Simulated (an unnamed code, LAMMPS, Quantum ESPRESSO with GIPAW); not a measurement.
# What 23Na, 11B and 17O NMR sees in a model borosilicate glass

The model is a borosilicate glass of 46 atoms, Si9B4Na6O27, relaxed by DFT.

```xyz
46
Lattice="8.5684 -0.1576 -0.2940 -0.1576 8.1771 0.1133 -0.2940 0.1133 8.6086" Properties=species:S:1:pos:R:3 pbc="T T T"
Si    1.8401    7.4829    0.6512
Si    6.8681    6.7716    4.6497
Si    1.9905    4.9341    7.8257
Si    2.9869    1.6262    2.2452
Si    0.6894    5.8286    3.0530
Si    2.4424    0.8481    5.3833
Si    4.3834    4.2445    2.0794
Si   -0.0057    0.6892    6.7631
Si    4.2425    2.8951    6.9327
B     1.5459    3.8307    1.5364
B     6.2951    1.2714    7.6825
B     2.3658    6.0561    5.4144
B     4.8136    4.9096    5.0177
Na    3.8870    7.0152    3.3878
Na    5.4900    1.7643    4.1637
Na    4.7606    6.4741    7.6418
Na    6.6089    7.0515    1.6380
Na    7.2637    3.6697    0.6627
Na    7.9794    3.9304    5.8894
O     1.0940    4.1116    0.0916
O     6.1420    5.5151    5.4297
O     2.3853    6.4414    8.4496
O     5.4607    2.4046    7.9216
O     3.2842    3.9092    7.7619
O     1.6681    2.3943    1.7560
O     2.7973    4.5526    1.7633
O     5.4387    4.9233    1.0803
O     7.7954    7.4070    5.8548
O     2.1911    7.4734    5.8073
O     0.4595    4.3426    2.4116
O     4.3752    2.5264    2.1663
O     2.9490    1.1259    3.8321
O     7.8759    6.0676    3.5231
O     3.7846    5.7585    5.5962
O     0.7976    6.8979    1.7770
O     7.3802    1.6440    6.8022
O     1.4846    5.1947    6.2906
O     6.4531   -0.0267   -0.3921
O     0.9684    1.5256    5.7090
O     4.7470    4.8141    3.5646
O     4.8664    3.5294    5.5760
O     0.6645    8.4935    8.2315
O     5.9530    7.8269    3.8682
O     1.9689    5.9263    4.0124
O     3.5212    1.5160    6.4150
O     3.1178    0.2181    1.3667
```

Atoms are numbered through the whole cell, in this order.

| atom | surroundings | further | mean bond (Å) | bridge angle (°) |
| --- | --- | --- | --- | --- |
| B10 | B[4] | next 4 Si | 1.487 | 123 |
| B11 | B[3] | next 2 Si | 1.393 | 122 |
| B12 | B[4] | next 1 B, 3 Si | 1.479 | 138 |
| B13 | B[4] | next 1 B, 3 Si | 1.480 | 139 |
| Na14 | Na[7] | - | 2.513 | - |
| Na15 | Na[4] | - | 2.410 | - |
| Na16 | Na[6] | - | 2.573 | - |
| Na17 | Na[5] | - | 2.486 | - |
| Na18 | Na[4] | - | 2.403 | - |
| Na19 | Na[4] | - | 2.558 | - |
| O20 | bridging B-O-Si | near 2 Na | 1.589 | 112 |
| O21 | bridging B-O-Si | near 2 Na | 1.582 | 124 |
| O22 | bridging Si-O-Si | near 1 Na | 1.660 | 134 |
| O23 | bridging B-O-Si | near 1 Na | 1.536 | 125 |
| O24 | bridging Si-O-Si | near 1 Na | 1.637 | 150 |
| O25 | bridging B-O-Si | - | 1.530 | 126 |
| O26 | bridging B-O-Si | - | 1.554 | 140 |
| O27 | non-bridging Si-O | near 3 Na | 1.604 | - |
| O28 | bridging Si-O-Si | - | 1.629 | 149 |
| O29 | bridging B-O-Si | near 1 Na | 1.533 | 151 |
| O30 | bridging B-O-Si | near 1 Na | 1.560 | 116 |
| O31 | bridging Si-O-Si | near 1 Na | 1.688 | 123 |
| O32 | bridging Si-O-Si | near 2 Na | 1.660 | 162 |
| O33 | bridging Si-O-Si | near 1 Na | 1.648 | 159 |
| O34 | bridging B-O-B | near 2 Na | 1.457 | 139 |
| O35 | bridging Si-O-Si | near 1 Na | 1.655 | 143 |
| O36 | bridging B-O-Si | near 1 Na | 1.552 | 119 |
| O37 | bridging B-O-Si | near 1 Na | 1.575 | 117 |
| O38 | non-bridging B-O | near 2 Na | 1.307 | - |
| O39 | bridging Si-O-Si | - | 1.658 | 116 |
| O40 | bridging B-O-Si | near 1 Na | 1.545 | 160 |
| O41 | bridging B-O-Si | near 1 Na | 1.556 | 131 |
| O42 | bridging Si-O-Si | - | 1.628 | 158 |
| O43 | non-bridging Si-O | near 3 Na | 1.601 | - |
| O44 | bridging B-O-Si | near 1 Na | 1.533 | 143 |
| O45 | bridging Si-O-Si | - | 1.638 | 146 |
| O46 | bridging Si-O-Si | near 1 Na | 1.665 | 132 |

**Question.** What NMR parameters does DFT with PBE give for these sites (GIPAW shieldings, PAW field gradients)?

Reference lines, from the same functional and files: 23Na: δ = (558.5 − σ) / 1.367, zero at aqueous Na+, fitted to 5 measured sites in Na2S, Na2Si2O5, NaCl, NaF and NaOH, with a scatter of 2.9 ppm (standard error over the points kept); 11B: δ = (94.1 − σ) / 0.982, zero at BF3·OEt2, fitted to 4 measured sites in BN, Ca(BH4)2, CaB2Si2O8 and Na2Al2B2O7, with a scatter of 0.19 ppm (standard error over the points kept); 17O: δ = (263.5 − σ) / 1.182, zero at liquid water, fitted to 7 measured sites in Al2O3, Li2SO4·H2O, MgO, Na2Si2O5 and SiO2, with a scatter of 5.0 ppm (standard error over the points kept). Those crystals were relaxed in atoms and cell by the unnamed code on the PAW set used for this model (soft_1). The σ that goes into the lines is σ_iso plus the shape term of a spherical sample, 7.3 ppm here. NaBH4 (an ordered model of a disordered phase, 8 ppm off the line) was left out of the boron fit. Of the shifts, some of 23Na (fitted from 7.17 to 49.8 ppm) lie beyond the fitted range, where the error can exceed the scatter.

σ_iso holds no macroscopic shape term. C_Q is for 23Na, 11B and 17O.

| atom | σ_iso (ppm) | span (ppm) | δ_iso (ppm) | C_Q (MHz) | η_Q |
| --- | --- | --- | --- | --- | --- |
| B10 | 87.5 | 11.5 | -0.7 | -0.25 | 0.93 |
| B11 | 71.5 | 80.9 | 15.6 | 2.30 | 0.75 |
| B12 | 89.9 | 6.9 | -3.2 | -0.38 | 0.48 |
| B13 | 90.0 | 7.4 | -3.3 | -0.36 | 0.38 |
| Na14 | 536.5 | 39.6 | 10.7 | 4.06 | 0.97 |
| Na15 | 545.7 | 61.7 | 4.0 | -6.05 | 0.60 |
| Na16 | 550.4 | 38.6 | 0.6 | -3.28 | 0.88 |
| Na17 | 545.8 | 37.2 | 4.0 | -4.37 | 0.55 |
| Na18 | 548.8 | 47.1 | 1.8 | 5.30 | 0.89 |
| Na19 | 564.3 | 31.4 | -9.6 | 3.98 | 0.28 |
| O20 | 185.8 | - | 59.6 | -5.05 | 0.97 |
| O21 | 175.2 | - | 68.6 | -5.11 | 0.70 |
| O22 | 186.8 | - | 58.8 | -6.48 | 0.64 |
| O23 | 180.5 | - | 64.1 | -5.89 | 0.96 |
| O24 | 197.1 | - | 50.0 | -6.72 | 0.09 |
| O25 | 192.6 | - | 53.8 | -5.90 | 0.45 |
| O26 | 166.2 | - | 76.1 | -6.88 | 0.20 |
| O27 | 209.1 | - | 39.9 | -3.89 | 0.67 |
| O28 | 199.0 | - | 48.5 | -6.24 | 0.19 |
| O29 | 173.9 | - | 69.7 | -6.91 | 0.21 |
| O30 | 185.3 | - | 60.0 | -5.13 | 0.78 |
| O31 | 188.9 | - | 56.9 | -5.57 | 0.50 |
| O32 | 201.7 | - | 46.1 | -6.43 | 0.23 |
| O33 | 201.8 | - | 46.1 | -6.09 | 0.09 |
| O34 | 180.2 | - | 64.3 | -7.17 | 0.29 |
| O35 | 195.0 | - | 51.8 | -5.90 | 0.33 |
| O36 | 167.0 | - | 75.5 | -4.64 | 0.29 |
| O37 | 184.0 | - | 61.1 | -5.50 | 0.89 |
| O38 | 143.0 | - | 95.8 | 4.81 | 0.08 |
| O39 | 193.9 | - | 52.7 | -4.85 | 0.76 |
| O40 | 191.8 | - | 54.5 | -7.03 | 0.25 |
| O41 | 184.9 | - | 60.3 | -5.43 | 0.65 |
| O42 | 209.6 | - | 39.4 | -6.90 | 0.07 |
| O43 | 228.5 | - | 23.4 | -3.11 | 0.15 |
| O44 | 196.0 | - | 50.9 | -6.76 | 0.30 |
| O45 | 201.9 | - | 46.0 | -5.91 | 0.18 |
| O46 | 203.9 | - | 44.3 | -5.97 | 0.36 |

The 23Na classes overlap, and bond length explains only part of their spread (correlation with the shift -0.36 over 6 atoms). Higher coordination shields B: the mean shift drops by 18 ppm for each further neighbour, judged on single atoms in some classes. Planar BO3 has the far larger coupling (P_Q 2.5 against 0.3 MHz), which broadens its line and pulls it towards the narrow BO4 line, the more so the weaker the magnet. Non-bridging oxygens have smaller couplings than bridging ones (mean P_Q 4.0 against 6.3 MHz), as their bonds to the modifiers are more ionic. The shares of structural units belong to this one small cell, cooled at 10 K/ps, and are not those of a real glass; strain and the lack of motion tend to raise C_Q of tetrahedral and modifier sites. In tests on four oxide crystals this set-up gave field gradients 4 to 9 % above those of a second PAW code at oxygen, and 6 % below at Al in corundum. The response used a single k-point, (¼, ¼, ¼). In tests on three oxide cells of about 25 atoms that left errors of 1 to 3.5 ppm on Si and Al, under 1 ppm on B, Li and H and 5 to 12 ppm on O (r.m.s., against a shifted 2×2×2 mesh); other nuclei were not tested. Spans missed by up to 10 ppm on Si and Al and by tens of ppm on O, so none are given for anions.

Measured cost of this study's runs, whether or not they are used above (PBE, Na6Si9B4O27, 46 atoms), on shared hosts:

| program | run | k-mesh | cutoff | hardware | wall time |
| --- | --- | --- | --- | --- | --- |
| unnamed code | SCF and fields at the nuclei | 2×2×2 | 420 eV | 4 threads of Arm Neoverse V1 | 35 s |

Each time is that of one step. Some steps read the files of earlier runs, which need not all be listed here.

[Logs are printed without paths, hosts, clocks, repeated set-up lines and the standing remarks that a program may print on its own settings, such as how far it seeks lower states.]

[Hosts, paths, dates, database ids (printed as entryN), source tags and the programs' standing remarks are cut or masked in the printed files.]

[Where a shifted k mesh is named, it is that of the shielding runs; field gradients and relaxations by the unnamed code can have run on the unshifted mesh.]

[This study's Quantum ESPRESSO runs used a patched development version (8.0dev).]
